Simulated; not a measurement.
## k-point convergence of GW for TeMoS (1T monolayer (Janus))

Aim: the G0W0 gap of TeMoS (1T monolayer (Janus)) on a series of meshes, at fixed bands and cutoff.

Calculated with an electronic-structure code; G0W0 on PBE, plane waves, PAW; PAW set soft_1.

## Step 1: The starting structure

The cell holds 3 atoms: 1 Mo, 1 S and 1 Te. Cell: a = 3.321 Å, b = 3.321 Å, c = 30.200 Å, α = 90.0°, β = 90.0°, γ = 120.0°. Vacuum lies along c.

The structure was relaxed with PBE. The runs that relaxed it are not among those shown. Spin-orbit coupling is left out unless a step names it. The Coulomb interaction is cut off across the vacuum.

## Step 2: The 3×3×1 mesh

Now the one-shot GW correction: screening in the RPA, then the self-energy of the levels asked for. This step takes PAW set soft_1 files.

Contents of input.yaml:

```yaml
crystal:
  lattice:
    - [3.3210968775, 0.0, 0.0]
    - [-1.6605484387, 2.8761542643, 0.0]
    - [0.0, 0.0, 30.2]
  atoms:
    - { symbol: Mo, position: [0.0, 0.0, 0.5091389458] }
    - { symbol: S, position: [0.3333333333, 0.6666666667, 0.557704859] }
    - { symbol: Te, position: [0.6666666667, 0.3333333333, 0.442295141] }
  periodic: [true, true, false]
kpoints:
  mp_grid: { grid: [3, 3, 1] }
hamiltonian:
  xc: pbe
  pseudopotentials: { kind: paw, paw: { folder: soft_1 } }
scf:
  occupations: { method: fixed }
gw:
  n_empty_bands: 259
  ecut_chi: 54.0
  qp_bands: [v2, c2]
  qp_kpoints: band_edges
  screening: { model: contour_deformation }
```

Command:

```
dft run input.yaml --threads 4 --pin off --max-ram 17510MiB --backend cpu --events-out ev --progress --plain --runs-dir out
```

Numbers of over 12 decimals in the logs are rounded to 6 here.

The log of the run:

```text
Engine: dft, aarch64-unknown-linux-gnu
Pseudopotentials: kind: paw
Pseudopotential: Mo, paw, valence charge 14, recommended cutoff 420 eV (normal), soft_1/Mo.paw
Pseudopotential: S, paw, valence charge 6, recommended cutoff 420 eV (normal), soft_1/S.paw
Pseudopotential: Te, paw, valence charge 16, recommended cutoff 420 eV (normal), soft_1/Te.paw
Functional definition: PBE
  parameter kappa = 0.804
  parameter beta = 0.066725
  exchange = pbe_x(kappa = kappa, mu = beta*pi^2/3)
  correlation = pbe_c(beta = beta)
Crystal: 3 atoms, lattice volume = 288.470 Å³
Basis set: ecut = 420 eV, 5741 PW (Γ)
Bands: 22, of which v1, the nominal top of the filled ones, is band 18 counted from 1 (17 counted from 0)
Symmetry: 6 space group operations
Space group: P3m1 (ITA 156), of the structure as read, at distance tolerance 6.6e-5 Å
k-points: 3 of 9 (time reversal used)
Non-local potential: Mo, projectors of the file, l = 0: 3, l = 1: 2, l = 2: 2, l = 3: 1
Non-local potential: S, projectors of the file, l = 0: 2, l = 1: 2, l = 2: 1
Non-local potential: Te, projectors of the file, l = 0: 2, l = 1: 2, l = 2: 2, l = 3: 1
PAW form: soft (Blöchl's): semilocal exchange-correlation on the pseudo side does not see the compensation charge
PAW one-centre angular grid: Mo, 590 points (default); XC on 64 Gauss nodes
PAW one-centre angular grid: S, 110 points (default); XC on 64 Gauss nodes
PAW one-centre angular grid: Te, 590 points (default); XC on 64 Gauss nodes
Initial density: superposition of atomic densities (neutral atoms: chi_scale 0, normalization atom)
Initial wavefunctions: pseudopotential atomic-orbital guess
Functional: x = pbe(κ = 0.804, μ = 0.219515), c = pbe(β = 0.066725)
SCF iter   1: F=—  HF=-12840.262520 eV  |F-HF|=—  |Δ(HF+E_count)|=         —  Δρ=2.99e-2  dr2=5.51e0  ethr=3.10e-3  ⟨swp⟩=7.3  Hψ=388  notcnv=0  defer=6
preconditioner: auto → Resta (q_TF=auto, 1.929 Å⁻¹)  ε∞=2.4  [insulator: Δε(μ)=0.464 eV  Ē_g=7.939 eV  n_scr=18 (ndim 8)  ℏωp=9.3 eV  f_vac=0.746  ε∞_Penn≈2.4  vacuum switching on, ρ_ref=4.6e-3 e/Å³]
SCF iter   2: F=—  HF=-12840.004571 eV  |F-HF|=—  |Δ(HF+E_count)|=   2.58e-1  Δρ=2.21e-2  dr2=8.39e0  ethr=3.10e-3  ⟨swp⟩=4.7  Hψ=210  notcnv=0  defer=6
SCF iter   3: F=—  HF=-12839.260369 eV  |F-HF|=—  |Δ(HF+E_count)|=   7.44e-1  Δρ=9.25e-3  dr2=5.13e-1  ethr=3.10e-3  ⟨swp⟩=4.3  Hψ=162  notcnv=0  defer=6
SCF iter   4: F=—  HF=-12839.230252 eV  |F-HF|=—  |Δ(HF+E_count)|=   3.01e-2  Δρ=6.42e-3  dr2=4.67e-1  ethr=1.42e-3  ⟨swp⟩=3.3  Hψ=111  notcnv=0  defer=6
SCF iter   5: F=—  HF=-12839.193114 eV  |F-HF|=—  |Δ(HF+E_count)|=   3.71e-2  Δρ=2.37e-3  dr2=1.42e-2  ethr=1.30e-3  ⟨swp⟩=2.3  Hψ=90  notcnv=0  defer=6
SCF iter   6: F=—  HF=-12839.194020 eV  |F-HF|=—  |Δ(HF+E_count)|=   9.07e-4  Δρ=9.02e-4  dr2=2.20e-3  ethr=3.93e-5  ⟨swp⟩=4.0  Hψ=181  notcnv=0  defer=6
SCF iter   7: F=—  HF=-12839.194347 eV  |F-HF|=—  |Δ(HF+E_count)|=   3.27e-4  Δρ=6.77e-4  dr2=1.79e-3  ethr=6.11e-6  ⟨swp⟩=4.3  Hψ=171  notcnv=0  defer=6
SCF iter   8: F=—  HF=-12839.193805 eV  |F-HF|=—  |Δ(HF+E_count)|=   5.42e-4  Δρ=2.54e-4  dr2=2.47e-4  ethr=4.99e-6  ⟨swp⟩=3.0  Hψ=113  notcnv=0  defer=6
SCF iter   9: F=—  HF=-12839.193734 eV  |F-HF|=—  |Δ(HF+E_count)|=   7.08e-5  Δρ=2.67e-5  dr2=4.58e-6  ethr=6.85e-7  ⟨swp⟩=3.3  Hψ=155  notcnv=0  defer=6
SCF iter  10: F=—  HF=-12839.193732 eV  |F-HF|=—  |Δ(HF+E_count)|=   2.40e-6  Δρ=1.23e-5  dr2=4.94e-7  ethr=1.27e-8  ⟨swp⟩=4.7  Hψ=185  notcnv=0  defer=6
SCF iter  11: F=-12839.193732 eV  HF=-12839.193732 eV  |F-HF|=1.25e-8  |Δ(HF+E_count)|=   7.69e-8  Δρ=2.75e-6  dr2=2.29e-8  ethr=2.78e-10  ⟨swp⟩=13.0  Hψ=393  notcnv=0
SCF 1 converged in 11 iterations: F = -12839.193732 eV  dr2 = 2.29e-8
[...]
NSCF: frozen V_eff on 3 k-points
G₀W₀ screening: q 1/3
[... further progress lines ...]
NSCF: frozen V_eff on 1 k-points
NSCF: frozen V_eff on 1 k-points
[...]
SCF converged after 11 iterations
Free energy (F): -12839.193732 eV
Harris-Foulkes:  -12839.193732 eV  (|F-HF|=1.25e-8)
Internal energy: -12839.193732 eV  (E = F + TS)
E sigma→0 (E₀):  -12839.193732 eV
Fermi energy:    -4.727492 eV
--- Per-component energies (eV) ---
  E_band       = -972.869477
  E_kinetic    = 699.521206
  E_local      = -75243.152609  (includes V_loc(G=0)·N_el)
  E_nonlocal   = 249.811731
  E_hartree    = 37145.015270
  E_xc         = -386.966963
  E_vxc        = -403.553753  (∫ρ·V_xc dr)
  E_paw        = -8491.903826  (= ΣΔE_a)
  E_vpaw       = -565.509762  (= ΣTr[D̂ρ^β])
  E_aug_tail   = 0.000132  (compensation charges beyond the density's cutoff)
  E_ewald      = 33188.481328
  E_smearing   = -0.000000  (= −TS)
  E_closure    = -0.000000  (closes the sum)
  Σ components = -12839.193732   (vs F -12839.193732, Δ=0.00e0)
--- Band table (eV) ---
  k-point 0: bands = [... 14 lower, -7.9318, -5.2296, -5.2296, -5.0574, -3.4398, -3.4398, -1.5889, -0.9002]
  k-point 1: bands = [... 14 lower, -7.9614, -7.5389, -5.9193, -5.5396, -4.0585, -3.4570, -1.6916, -1.4164]
  k-point 2: bands = [... 14 lower, -8.3634, -8.0193, -7.9423, -4.7275, -4.0833, -3.8537, -1.7029, -1.3947]
--- G₀W₀: contour deformation, 7 samples at zero and on the imaginary axis and 1 off it, 9 q-points, 259 empty bands' worth ---
  eigenvalues of the whole cell's RPA ε∞ on this k-mesh (on a slab, of 1 + 4πα/V) = 1.1860, 16.2724, 16.2724; static W/v taken at q = 0 is 0.258772
  bands read: the sum over 277 bands ends inside a degenerate multiplet in 1 slot, whose members it reads at an even weight; the widest, k=0: bands 277 to 278 (counted from 1) at 1/2 each
  gw.qp_kpoints: band_edges: 3 of 3 stored k-points solved, in 1 pass; an edge of the gap read off the rows below is read off those points alone
  `?` marks the rows in doubt; gw_qp.tsv's column doubts and the gw_qp event give each row's grounds
    ik  band        ε_KS         Σx   Σc(E_QP)       V_xc       Z   E_QP_lin       E_QP  E_QP is
     0    17     -5.2296   -20.7423     1.4900   -19.7436  0.5921    -4.7681    -4.7383  root ?
     0    18     -5.0574   -17.6755     1.0125   -16.9709  0.6222    -4.7579    -4.7494  root
     0    19     -3.4398   -13.2267    -3.2932   -16.8543  0.6352    -3.0869    -3.1055  root
     0    20     -3.4398   -13.2267    -3.2932   -16.8543  0.6352    -3.0869    -3.1055  root
     1    17     -5.9193   -18.4912     1.6979   -17.1150  0.6163    -5.6056    -5.5977  root
     1    18     -5.5396   -17.9225     1.4317   -16.8271  0.6264    -5.2137    -5.2032  root
     1    19     -4.0585   -13.8201    -3.9679   -18.1813  0.6196    -3.6372    -3.6653  root
     1    20     -3.4570   -15.2303    -3.9460   -19.6318  0.6303    -2.9633    -3.0015  root
     2    17     -7.9423   -17.5063     2.3256   -15.3346  0.6004    -7.7934    -7.7885  root
     2    18     -4.7275   -18.0936     0.9044   -17.5920  0.6234    -4.3371    -4.3247  root
     2    19     -4.0833   -14.9050    -3.6351   -18.9681  0.6171    -3.6208    -3.6552  root
     2    20     -3.8537   -14.6244    -4.8401   -19.9529  0.5953    -3.3163    -3.3654  root ?
```

The job ended after 24 s (4 threads of Arm Neoverse V1, shared host; peak memory 1.6 GiB; 82 s of CPU time).

The column dr2 measures how far the density is from self-consistency, as an energy; F and HF (Harris–Foulkes) agree once it is small.

Numbers from this step:

```yaml
bands_summed: 277
plane_waves_in_the_screening_matrix: 211
q_points_in_the_mesh: 9
g0w0_gap_on_the_mesh: 0.6594 eV
k_of_the_valence_top: 0.3333, 0.3333, 0
k_of_the_conduction_bottom: 0, 0.3333, 0
starting_gap_on_the_mesh: 0.6442 eV
z_at_the_valence_top: 0.6234
z_at_the_conduction_bottom: 0.6196
least_direct_g0w0_gap_on_the_computed_points: 0.6695 eV
```

The gap on the mesh goes from 0.64 eV to 0.66 eV, a correction of +0.02 eV, though a band edge has moved to another state.

## Step 3: The 6×6×1 mesh

Only the mesh changes. It samples the long-range screening, which converges on its own terms.

input.yaml, as its differences from that of step 2:

```diff
@@ -11,3 +11,3 @@
 kpoints:
-  mp_grid: { grid: [3, 3, 1] }
+  mp_grid: { grid: [6, 6, 1] }
 hamiltonian:
```

The log of the run:

```text
[...]
Crystal: 3 atoms, lattice volume = 288.470 Å³
Basis set: ecut = 420 eV, 5741 PW (Γ)
Bands: 22, of which v1, the nominal top of the filled ones, is band 18 counted from 1 (17 counted from 0)
Symmetry: 6 space group operations
[...]
k-points: 7 of 36 (time reversal used)
[...]
SCF iter   1: F=—  HF=-12840.383894 eV  |F-HF|=—  |Δ(HF+E_count)|=         —  Δρ=3.11e-2  dr2=5.69e0  ethr=3.10e-3  ⟨swp⟩=7.6  Hψ=932  notcnv=0  defer=14
[...]
SCF iter  11: F=-12839.234103 eV  HF=-12839.234103 eV  |F-HF|=7.28e-8  |Δ(HF+E_count)|=   2.53e-7  Δρ=4.45e-6  dr2=9.10e-8  ethr=2.78e-10  ⟨swp⟩=11.4  Hψ=1235  notcnv=0
SCF 1 converged in 11 iterations: F = -12839.234103 eV  dr2 = 9.10e-8
[...]
NSCF: frozen V_eff on 7 k-points
G₀W₀ screening: q 1/7
[... further progress lines ...]
SCF converged after 11 iterations
Free energy (F): -12839.234103 eV
[...]
0    19     -3.4349   -13.6771    -2.8456   -16.9369  0.6502    -2.9899    -3.0207  root
     0    20     -3.4349   -13.6771    -2.8456   -16.9369  0.6502    -2.9899    -3.0207  root
     1    17     -5.6591   -19.1732     0.9004   -18.6376  0.6181    -5.3084    -5.2943  root
     1    18     -5.3112   -18.4922     0.9722   -17.8013  0.6313    -5.0369    -5.0300  root
     1    19     -3.9332   -13.6420    -2.9307   -16.9724  0.6431    -3.5077    -3.5335  root
     1    20     -3.2484   -14.1736    -3.2292   -17.8326  0.6302    -2.7915    -2.8187  root
[...]
3    19     -3.5685   -16.6805    -4.5205   -21.8174  0.5927    -2.9003    -2.9521  root ?
[...]
5    20     -3.2860   -15.9791    -4.6999   -21.2498  0.5813    -2.6880    -2.7152  root ?
     6    17     -7.9171   -17.7132     2.2999   -15.4540  0.6384    -7.8741    -7.8765  root
     6    18     -4.7811   -16.7567    -0.5273   -17.6075  0.6412    -4.4635    -4.4575  root
     6    19     -4.1631   -15.7323    -2.7560   -18.9862  0.6350    -3.6295    -3.6652  root
     6    20     -3.9355   -15.4998    -3.9678   -20.0323  0.6193    -3.3200    -3.3707  root
[key lines of the parts left out:]
Fermi energy:    -4.781067 eV
```

Run time: 93 s. Hardware: 4 threads; peak memory 2.1 GiB.

This step gave:

```yaml
bands_summed: 277
plane_waves_in_the_screening_matrix: 211
q_points_in_the_mesh: 36
g0w0_gap_on_the_mesh: 0.5836 eV
k_of_the_valence_top: 0.3333, 0.3333, 0
k_of_the_conduction_bottom: 0.1667, 0.1667, 0
starting_gap_on_the_mesh: 0.4578 eV
z_at_the_valence_top: 0.6412
z_at_the_conduction_bottom: 0.6412
least_direct_g0w0_gap_on_the_computed_points: 0.7923 eV
```

Against the run with 3×3×1 mesh, 259 empty bands, screening to 54 eV, PAW set soft_1 files, the gap moves by −0.08 eV, while the start moved by −0.19 eV. A band edge is found at another k point on this mesh.

## Step 4: The 9×9×1 mesh

input.yaml, as its differences from that of step 3:

```diff
@@ -11,3 +11,3 @@
 kpoints:
-  mp_grid: { grid: [6, 6, 1] }
+  mp_grid: { grid: [9, 9, 1] }
 hamiltonian:
```

The log of the run:

```text
[...]
Crystal: 3 atoms, lattice volume = 288.470 Å³
Basis set: ecut = 420 eV, 5741 PW (Γ)
Bands: 22, of which v1, the nominal top of the filled ones, is band 18 counted from 1 (17 counted from 0)
Symmetry: 6 space group operations
[...]
k-points: 12 of 81 (time reversal used)
[...]
10    20     -3.4181   -15.8785    -4.4234   -20.8660  0.5949    -2.8257    -2.8540  root ?
    11    17     -7.9256   -17.7289     2.3114   -15.4516  0.6105    -7.8914    -7.8916  root
    11    18     -4.7896   -16.4813    -0.7957   -17.6042  0.6454    -4.4673    -4.4623  root
    11    19     -4.1679   -15.9342    -2.5547   -18.9875  0.6389    -3.6335    -3.6693  root
    11    20     -3.9407   -15.5874    -3.8847   -20.0362  0.6175    -3.3312    -3.3766  root
[key lines of the parts left out:]
SCF converged after 11 iterations
Free energy (F): -12839.226895 eV
Fermi energy:    -4.789590 eV
```

Run time: 4.9 min. Hardware: 4 threads; peak memory 2 GiB.

This step gave:

| Property | Result |
| --- | --- |
| bands summed | 277 |
| plane waves in the screening matrix | 211 |
| G0W0 gap on the mesh | 0.4977 eV |
| k of the valence top | 0.3333, 0.3333, 0 |
| k of the conduction bottom | 0.2222, 0.2222, 0 |
| starting gap on the mesh | 0.3657 eV |
| least direct G0W0 gap on the computed points | 0.7930 eV |

Against the run with 6×6×1 mesh, 259 empty bands, screening to 54 eV, PAW set soft_1 files, the gap moves by −0.09 eV, while the start moved by −0.09 eV. A band edge is found at another k point on this mesh.

## Step 5: The meshes together

Times are wall times on 4 threads of Arm Neoverse V1, shared host, good to a factor of about two.

```tsv
mesh	points	irreducible	start (eV)	G0W0 (eV)	shift (eV)	mean of 1 + 4πα/V (set by the cell height)	time
3×3×1	9	3	0.644	0.659	+0.015	11.24	24 s
6×6×1	36	7	0.458	0.584	+0.126	8.20	93 s
9×9×1	81	12	0.366	0.498	+0.132	8.34	4.9 min
```

## Step 6: Summary of results

```json
{"3×3×1": "0.659 eV (shift +0.015)", "6×6×1": "0.584 eV (shift +0.126)", "9×9×1": "0.498 eV (shift +0.132)", "settings": "PBE start, 259 empty bands, 54 eV"}
```

In words: The shift is +0.02 eV on 3×3×1 and +0.13 eV on 9×9×1. On 9×9×1 the edges lie at (0.333, 0.333, 0.000) and (0.222, 0.222, 0.000), on 6×6×1 at (0.333, 0.333, 0.000) and (0.167, 0.167, 0.000), so these two shifts belong to different pairs of states. The mean of 1 + 4πα/V (set by the cell height) ranges from 8.20 to 11.24 and ends at 8.34; the coarsest mesh overstates it. The starting gap changes too, by 0.28 eV, since the meshes hold different points and converge the density differently. From 9 to 81 points the time grows 12-fold. Bands and cutoff are modest here, so the values stand off the basis limit. The mesh in the plane is coarse for a sheet; gap and any exciton binding can still move on denser ones. The many-body steps are scalar-relativistic: spin-orbit coupling is not in them.

[Paths, hosts, dates, memory and timing lines, banners, echoed tables and standing remarks are left out of the program output.]

[Logs are printed without paths, hosts, clocks, repeated set-up lines and the standing remarks that a program may print on its own settings, such as how far it seeks lower states.]

[Runs of the session that timed out or met a known fault of the program may be left out.]

[Cells called generated may have been cut or substituted from an entry of the Crystallography Open Database or the Materials Project.]

[Hosts, paths, dates, database ids (printed as entryN), source tags and the programs' standing remarks are cut or masked in the printed files.]
